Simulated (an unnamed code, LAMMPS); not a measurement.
# Site preference of a vacancy of Al in glassy 85GeO2-15Al2O3 (mol %) (86 atoms), part 4 of 4

Aim: make a vacancy of Al at several sites of glassy 85GeO2-15Al2O3 (mol %) (86 atoms), relax each, and compare their energies.

unnamed code; Kohn-Sham DFT, PBEsol, PAW (set soft_2), plane waves.

The cell: 22 Ge, 8 Al and 56 O. The quench rate of 25 K/ps is many orders above laboratory rates. The network of bonds at the start is that of the classical potential that made the cell. Sampling is at Γ alone, for a cell whose shortest periodic width is 11 Å.

So far. Step 6 (Vacancy of Al, site Al30): The relaxation converged after 30 steps, 2.87 eV below its start, with a largest force component of 0.035 eV/Å.

**7. Vacancy of Al, site Al27**

The site has 4 bonded neighbours (O4) at 1.79 Å on average. 

input.yaml

```yaml
crystal:
  lattice:
    - [10.61135, 0.0, 0.0]
    - [0.0, 10.61135, 0.0]
    - [0.0, 0.0, 10.61135]
  atoms:
    [... atom lines 1 to 23 left out ...]
    - { symbol: Al, position: [0.71415, 0.26637, 0.14634] }
    - { symbol: Al, position: [0.34051, 0.98176, 0.01147] }
    - { symbol: Al, position: [0.1381, 0.24686, 0.2117] }
    - { symbol: Al, position: [0.56486, 0.4766, 0.82382] }
    - { symbol: Al, position: [0.52135, 0.53603, 0.53953] }
    - { symbol: Al, position: [0.77996, 0.97888, 0.10562] }
    - { symbol: O, position: [0.77635, 0.85542, 0.47497] }
    [... atom lines 31 to 85 left out ...]
magnetization:
  spin_polarized: true
kpoints:
  mp_grid: { grid: [1, 1, 1] }
hamiltonian:
  xc: pbesol
scf:
  occupations: { method: fermi_dirac, width: 0.025 }
  lower_state_search: "off"
output:
  forces: true
  eigenvalues: true
relax:
  f_tol: 0.05
  max_steps: 90
```

On the command line:

```sh
$ dft run input.yaml --threads 4 --pin off --max-ram 8192MiB --backend cpu --events-out ev --progress --plain --runs-dir out
```

Numbers of over 12 decimals in the logs are rounded to 6 here.

Output:

```text
[...]
Crystal: 85 atoms, lattice volume = 1194.846 Å³
Basis set: ecut = 420 eV, 23439 PW (Γ), exchange–correlation on 144×144×144 points (8 copies of the dense FFT grid, shifted against one another)
Bands: 419, of which v1, the nominal top of the filled ones, is band 333 counted from 1 (332 counted from 0)
Symmetry: 1 space group operations
[...]
k-points: 1
[...]
Starting moments: Σ|m| = 2.4 μB on 4 of 85 sites
[...]
SCF iter   1: F=—  HF=-128682.894032 eV  |F-HF|=—  |Δ(HF+E_count)|=         —  Δρ=4.97e-2 (↑4.62e-2 ↓4.97e-2)  dr2=8.02e1  dr2_m=1.29e0  M=3.000 μB ∫|m|=3.237 μB  β_m=0.30  ethr=3.10e-3  ⟨swp⟩=6.0  Hψ=3362  notcnv=0
[...]
SCF iter   3: F=—  HF=-128665.390107 eV  |F-HF|=—  |Δ(HF+E_count)|=    1.48e0  Δρ=3.77e-2 (↑2.11e-2 ↓3.77e-2)  dr2=4.01e1  dr2_m=1.72e0  M=2.507 μB ∫|m|=2.840 μB  β_m=0.30  ethr=3.10e-3  ⟨swp⟩=3.0  Hψ=1329  notcnv=0  defer=156
[...]
SCF iter  15: F=—  HF=-128659.140017 eV  |F-HF|=—  |Δ(HF+E_count)|=   2.95e-2  Δρ=5.48e-3 (↑1.77e-3 ↓5.48e-3)  dr2=6.44e-1  dr2_m=8.58e-2  M=3.000 μB ∫|m|=3.169 μB  β_m=0.30  ethr=5.56e-5  ⟨swp⟩=1.5  Hψ=683  notcnv=0  defer=160
[...]
spin-set hold released at iteration 15 (site moments contracting): the magnetisation degrees of freedom join the quasi-Newton model from the next iteration; the mixer history was flushed
SCF iter  16: F=—  HF=-128659.370601 eV  |F-HF|=—  |Δ(HF+E_count)|=   2.31e-1  Δρ=2.13e-2 (↑1.63e-3 ↓2.13e-2)  dr2=9.13e0  dr2_m=1.22e0  M=3.000 μB ∫|m|=3.230 μB  β_m=0.10  ethr=5.56e-5  ⟨swp⟩=2.5  Hψ=1204  notcnv=0  defer=160  recentre
SCF iter  17: F=—  HF=-128659.126910 eV  |F-HF|=—  |Δ(HF+E_count)|=   2.44e-1  Δρ=3.70e-3 (↑1.62e-3 ↓3.70e-3)  dr2=2.58e-1  dr2_m=4.72e-2  M=3.000 μB ∫|m|=3.167 μB  β_m=0.09  ethr=5.56e-5  ⟨swp⟩=2.0  Hψ=1186  notcnv=0  defer=160
[...]
SCF iter  28: F=—  HF=-128659.154021 eV  |F-HF|=—  |Δ(HF+E_count)|=   6.84e-6  Δρ=6.96e-5 (↑1.52e-5 ↓6.96e-5)  dr2=9.12e-5  dr2_m=1.16e-5  M=3.000 μB ∫|m|=3.197 μB  β_m=0.76  ethr=9.40e-9  ⟨swp⟩=11.0  Hψ=4010  notcnv=0
SCF iter  29: F=-128659.153993 eV  HF=-128659.154018 eV  |F-HF|=2.47e-5  |Δ(HF+E_count)|=   2.79e-6  Δρ=4.21e-5 (↑5.81e-6 ↓4.21e-5)  dr2=3.12e-5  dr2_m=4.67e-6  M=3.000 μB ∫|m|=3.197 μB  ethr=9.40e-9  ⟨swp⟩=3.0  Hψ=2354  notcnv=0
SCF 1 converged in 29 iterations: F = -128659.153993 eV  dr2 = 3.12e-5
[...]
relax step   1: F+E_penalty+E_count = -128659.15399332 eV  Δ(F+E_penalty+E_count) = +0.000e0 eV  max|allowed force component| = 2.232e0 eV/Å  Δτ_max = 0.0000 Å  (29 SCF iters, dr2 threshold 6.25e-5 eV, accepted)
[... from here on, the SCF cycles and remarks between the steps are left out ...]
relax step   2: F+E_penalty+E_count = -128659.56395521 eV  Δ(F+E_penalty+E_count) = -4.100e-1 eV  max|allowed force component| = 1.574e0 eV/Å  Δτ_max = 0.1924 Å  (14 SCF iters, dr2 threshold 1.00e-4 eV, accepted)
relax step   3: F+E_penalty+E_count = -128659.92925306 eV  Δ(F+E_penalty+E_count) = -3.653e-1 eV  max|allowed force component| = 4.457e-1 eV/Å  Δτ_max = 0.1927 Å  (11 SCF iters, dr2 threshold 1.00e-4 eV, accepted)
relax step   4: F+E_penalty+E_count = -128660.13440876 eV  Δ(F+E_penalty+E_count) = -2.052e-1 eV  max|allowed force component| = 3.480e-1 eV/Å  Δτ_max = 0.1936 Å  (14 SCF iters, dr2 threshold 1.59e-5 eV, accepted)
relax step   5: F+E_penalty+E_count = -128660.27794574 eV  Δ(F+E_penalty+E_count) = -1.435e-1 eV  max|allowed force component| = 3.752e-1 eV/Å  Δτ_max = 0.1933 Å  (12 SCF iters, dr2 threshold 9.71e-6 eV, accepted)
relax step   6: F+E_penalty+E_count = -128660.42479086 eV  Δ(F+E_penalty+E_count) = -1.468e-1 eV  max|allowed force component| = 4.799e-1 eV/Å  Δτ_max = 0.1944 Å  (11 SCF iters, dr2 threshold 8.58e-5 eV, accepted)
relax step   7: F+E_penalty+E_count = -128660.62740578 eV  Δ(F+E_penalty+E_count) = -2.026e-1 eV  max|allowed force component| = 4.322e-1 eV/Å  Δτ_max = 0.1950 Å  (10 SCF iters, dr2 threshold 1.00e-4 eV, accepted)
relax step   8: F+E_penalty+E_count = -128660.88123927 eV  Δ(F+E_penalty+E_count) = -2.538e-1 eV  max|allowed force component| = 5.537e-1 eV/Å  Δτ_max = 0.1957 Å  (9 SCF iters, dr2 threshold 1.00e-4 eV, accepted)
relax step   9: F+E_penalty+E_count = -128661.10792965 eV  Δ(F+E_penalty+E_count) = -2.267e-1 eV  max|allowed force component| = 5.075e-1 eV/Å  Δτ_max = 0.1952 Å  (9 SCF iters, dr2 threshold 1.00e-4 eV, accepted)
relax step  10: F+E_penalty+E_count = -128661.30523904 eV  Δ(F+E_penalty+E_count) = -1.973e-1 eV  max|allowed force component| = 4.578e-1 eV/Å  Δτ_max = 0.2000 Å  (11 SCF iters, dr2 threshold 1.00e-4 eV, accepted)
relax step  11: F+E_penalty+E_count = -128661.41689088 eV  Δ(F+E_penalty+E_count) = -1.117e-1 eV  max|allowed force component| = 5.453e-1 eV/Å  Δτ_max = 0.1949 Å  (9 SCF iters, dr2 threshold 1.00e-4 eV, accepted)
relax step  12: F+E_penalty+E_count = -128661.55075283 eV  Δ(F+E_penalty+E_count) = -1.339e-1 eV  max|allowed force component| = 3.141e-1 eV/Å  Δτ_max = 0.1968 Å  (10 SCF iters, dr2 threshold 1.00e-4 eV, accepted)
relax step  13: F+E_penalty+E_count = -128661.67541648 eV  Δ(F+E_penalty+E_count) = -1.247e-1 eV  max|allowed force component| = 2.654e-1 eV/Å  Δτ_max = 0.2000 Å  (12 SCF iters, dr2 threshold 3.27e-5 eV, accepted)
relax step  14: F+E_penalty+E_count = -128661.79870839 eV  Δ(F+E_penalty+E_count) = -1.233e-1 eV  max|allowed force component| = 2.352e-1 eV/Å  Δτ_max = 0.1956 Å  (13 SCF iters, dr2 threshold 2.34e-5 eV, accepted)
relax step  15: F+E_penalty+E_count = -128661.89669763 eV  Δ(F+E_penalty+E_count) = -9.799e-2 eV  max|allowed force component| = 2.650e-1 eV/Å  Δτ_max = 0.2000 Å  (13 SCF iters, dr2 threshold 3.95e-5 eV, accepted)
relax step  16: F+E_penalty+E_count = -128661.94800472 eV  Δ(F+E_penalty+E_count) = -5.131e-2 eV  max|allowed force component| = 3.004e-1 eV/Å  Δτ_max = 0.1652 Å  (14 SCF iters, dr2 threshold 5.51e-5 eV, accepted)
relax step  17: F+E_penalty+E_count = -128662.37977457 eV  Δ(F+E_penalty+E_count) = -4.318e-1 eV  max|allowed force component| = 2.433e0 eV/Å  Δτ_max = 0.1046 Å  (37 SCF iters, dr2 threshold 9.03e-5 eV, accepted)
relax step  18: F+E_penalty+E_count = -128663.47907329 eV  Δ(F+E_penalty+E_count) = -1.099e0 eV  max|allowed force component| = 2.826e0 eV/Å  Δτ_max = 0.1946 Å  (17 SCF iters, dr2 threshold 1.00e-4 eV, accepted)
relax step  19: F+E_penalty+E_count = -128664.31153254 eV  Δ(F+E_penalty+E_count) = -8.325e-1 eV  max|allowed force component| = 1.730e0 eV/Å  Δτ_max = 0.1943 Å  (14 SCF iters, dr2 threshold 1.00e-4 eV, accepted)
relax step  20: F+E_penalty+E_count = -128664.35700087 eV  Δ(F+E_penalty+E_count) = -4.547e-2 eV  max|allowed force component| = 4.050e0 eV/Å  Δτ_max = 0.1921 Å  (7 SCF iters, dr2 threshold 1.00e-4 eV, accepted)
relax step  21: F+E_penalty+E_count = -128664.68169461 eV  Δ(F+E_penalty+E_count) = -3.247e-1 eV  max|allowed force component| = 3.977e-1 eV/Å  Δτ_max = 0.1841 Å  (7 SCF iters, dr2 threshold 1.00e-4 eV, accepted)
relax step  22: F+E_penalty+E_count = -128664.76857920 eV  Δ(F+E_penalty+E_count) = -8.688e-2 eV  max|allowed force component| = 4.181e-1 eV/Å  Δτ_max = 0.2000 Å  (8 SCF iters, dr2 threshold 9.88e-6 eV, accepted)
relax step  23: F+E_penalty+E_count = -128664.83138425 eV  Δ(F+E_penalty+E_count) = -6.281e-2 eV  max|allowed force component| = 1.890e-1 eV/Å  Δτ_max = 0.0846 Å  (6 SCF iters, dr2 threshold 1.09e-5 eV, accepted)
relax step  24: F+E_penalty+E_count = -128664.89846981 eV  Δ(F+E_penalty+E_count) = -6.709e-2 eV  max|allowed force component| = 2.759e-1 eV/Å  Δτ_max = 0.2000 Å  (8 SCF iters, dr2 threshold 7.30e-6 eV, accepted)
relax step  25: F+E_penalty+E_count = -128664.97126016 eV  Δ(F+E_penalty+E_count) = -7.279e-2 eV  max|allowed force component| = 1.173e-1 eV/Å  Δτ_max = 0.2000 Å  (7 SCF iters, dr2 threshold 1.56e-5 eV, accepted)
relax step  26: F+E_penalty+E_count = -128665.00161371 eV  Δ(F+E_penalty+E_count) = -3.035e-2 eV  max|allowed force component| = 1.431e-1 eV/Å  Δτ_max = 0.2000 Å  (11 SCF iters, accepted)
relax step  27: F+E_penalty+E_count = -128665.01401419 eV  Δ(F+E_penalty+E_count) = -1.240e-2 eV  max|allowed force component| = 1.293e-1 eV/Å  Δτ_max = 0.0325 Å  (6 SCF iters, dr2 threshold 3.70e-6 eV, accepted)
relax step  28: F+E_penalty+E_count = -128665.02027958 eV  Δ(F+E_penalty+E_count) = -6.265e-3 eV  max|allowed force component| = 2.558e-1 eV/Å  Δτ_max = 0.2000 Å  (7 SCF iters, dr2 threshold 1.36e-5 eV, accepted)
relax step  29: F+E_penalty+E_count = -128665.03290140 eV  Δ(F+E_penalty+E_count) = -1.262e-2 eV  max|allowed force component| = 6.407e-2 eV/Å  Δτ_max = 0.0445 Å  (6 SCF iters, dr2 threshold 5.33e-5 eV, accepted)
relax step  30: F+E_penalty+E_count = -128665.03472651 eV  Δ(F+E_penalty+E_count) = -1.825e-3 eV  max|allowed force component| = 4.691e-2 eV/Å  Δτ_max = 0.0099 Å  (8 SCF iters, accepted)
SCF converged after 8 iterations
Magnetization: 1.0000 μB (333.0000 up, 332.0000 down)
Absolute magnetization: 1.0809 μB (∫|ρ↑−ρ↓|, with the PAW one-centre terms)
[...]
Per-site moments (μB) at R_I (Å): [(-1.182826312291944e-5, 0.707223), (5.678139528339577e-6, 0.712123), (-5.2249222710601314e-6, 0.714869), (-5.24358121291609e-5, 0.710278), (-5.851950978080959e-6, 0.705519), [...]
Free energy (F): -128665.034727 eV
[...]
Internal energy: -128665.034722 eV  (E = F + TS)
E sigma→0 (E₀):  -128665.034724 eV
Entropy (-TS):   -0.000004 eV (-0.000 meV/atom)
Fermi energy:    3.802896 eV
[...]
Σ components = -128665.034727   (vs F -128665.034727, Δ=0.00e0)
--- Forces (eV/Å), atoms counted from 1 ---
  atom   1  Ge    -0.00138096     0.00545818    -0.00132484
  atom   2  Ge    -0.01284549    -0.00867142     0.00138135
  atom   3  Ge     0.00444650    -0.00266726    -0.00021940
  atom   4  Ge     0.00366779     0.00069601     0.02020179
[...]
atom  85  O     -0.00065096    -0.00134216    -0.00068414
  max |Σ_I F_I| component: 8.39e-5 eV/Å
--- Band table (eV) ---
[...]
--- Relaxed structure (30 steps of the walk, 30 accepted, 0 SCFs on fresh bases) ---
  F+E_penalty+E_count = -128665.03472651 eV   max|allowed force component| = 4.691e-2 eV/Å
  atoms:
    - { symbol: Ge, position: [0.706566, 0.253044, 0.438868] }
    - { symbol: Ge, position: [0.272254, 0.447885, 0.667327] }
    - { symbol: Ge, position: [0.808849, 0.563520, 0.105401] }
    - { symbol: Ge, position: [0.510492, 0.019426, 0.755785] }
[...]
- { symbol: O, position: [0.540908, 0.699020, 0.566019] }
```

The job ended after 25 min (4 threads of Arm Neoverse V1, shared host; peak memory 2.7 GiB).

The relaxation converged after 30 steps, 5.88 eV below its start, with a largest force component of 0.047 eV/Å.

The surroundings of the place of the removed atom, after relaxation: 10 atoms, nearest first, with positions taken from that point. Atoms keep their numbers of the cell before the removal, where the removed atom was number 27.

```
atom      x      y      z  distance (Å)  bonds  moment (μB)
 O59   1.02   0.05  -0.62          1.20      2         0.29
 O85   1.67   1.13  -0.22          2.03      2         0.29
 O57  -2.07   0.11   0.41          2.11      2         0.01
 O36  -0.73  -1.76  -1.36          2.34      2         0.00
Ge17   0.30   0.33  -2.48          2.51      4         0.00
 Ge6  -2.26  -1.28  -0.55          2.65      4         0.00
 O33  -1.30   1.06  -2.34          2.89      2         0.00
Al30  -2.87   0.99   1.69          3.47      4         0.00
Al25   3.28   1.10   0.84          3.56      4         0.00
 O50   1.66   1.33  -2.89          3.59      2         0.00
```

The column of bonds counts only the pairs O-O within 1.49 Å, O-Ge within 2.27 Å, O-Al within 2.38 Å; other neighbours, such as metal atoms beside each other in a compound, aren't counted, and periodic images can show an atom twice.

The largest move is 2.23 Å, by O42.

**8. Vacancy of Al, site Al23**

The site has 4 bonded neighbours (O4) at 1.77 Å on average. 

Input and log are left out; they have the form of those shown for this kind of step.

Wall time 21 min (4 threads of Arm Neoverse V1, shared host); peak memory 3 GiB.

The relaxation was stopped at its limit after 19 steps, 1.50 eV below its start, with a largest force component of 1.3 eV/Å.

**9. The sites compared**

All these cells hold the same atoms, so their energies can be compared with no chemical potential.

| site | neighbours | mean distance (Å) | atoms within 6 Å | energy over the best site (eV) | before relaxation (eV) | gain on relaxing (eV) | moment (μB) |
| --- | --- | --- | --- | --- | --- | --- | --- |
| Al27 | O4 | 1.79 | 63 | 0.00 | 0.70 | 5.88 | 1.0 |
| Al24 | O4 | 1.78 | 64 | 2.29 | 0.00 | 2.88 | 3.0 |
| Al30 | O5 | 1.89 | 61 | 2.58 | 0.27 | 2.87 | 3.0 |
| Al23 * | O4 | 1.77 | 64 | 3.83 | 0.16 | 1.50 | - |

* The relaxation didn't finish, so this cell's energy would fall further, and differences against it can move either way. Neighbours are those of the relaxed host within 2.43 Å (O-Al); other pairs aren't counted.

**10. Findings**

The cheapest site is Al27 (4 neighbours, O4); the dearest, Al23 (4 neighbours, O4, relaxation unfinished), costs 3.8 eV more. By coordination the energies over the best site are 0.00 to 3.83 eV with 4 neighbours and 2.58 eV with 5 neighbours. The chemistry differs between sites, which can decide the order more than coordination does: at Al27 an O–O bond under 1.6 Å formed. At Al27 (largest move 2.2 Å) and Al24 (largest move 1.9 Å) other atoms changed place, so the end state is more than the plain defect. Relaxation changes the order: the best site before relaxing was Al24.

Caveats: Defects are neutral and interact with their images. The reference ran with gaussian smearing of 0.05 eV, but 4 of the 4 defect cells with fermi-dirac smearing of 0.025 eV, spin polarised. In a disordered cell the relaxation can also rearrange atoms far from the site. In the spin-polarised runs the search for a state of lower energy was switched off. Only 4 of the 8 Al sites were tried; unless symmetry makes the others alike to these, a cheaper one may exist. A local or semilocal functional tends to spread out the unpaired spin of such defects. Sites that ended on different moments differ in electronic state too. The pressure of -1.5 GPa says that the cell would shrink at this level of theory.

The DFT runs together took 1.9 h of wall time.

[Logs are printed without paths, hosts, clocks, repeated set-up lines and the standing remarks that a program may print on its own settings, such as how far it seeks lower states.]

[Hosts, paths, dates, database ids (printed as entryN), source tags and the programs' standing remarks are cut or masked in the printed files.]
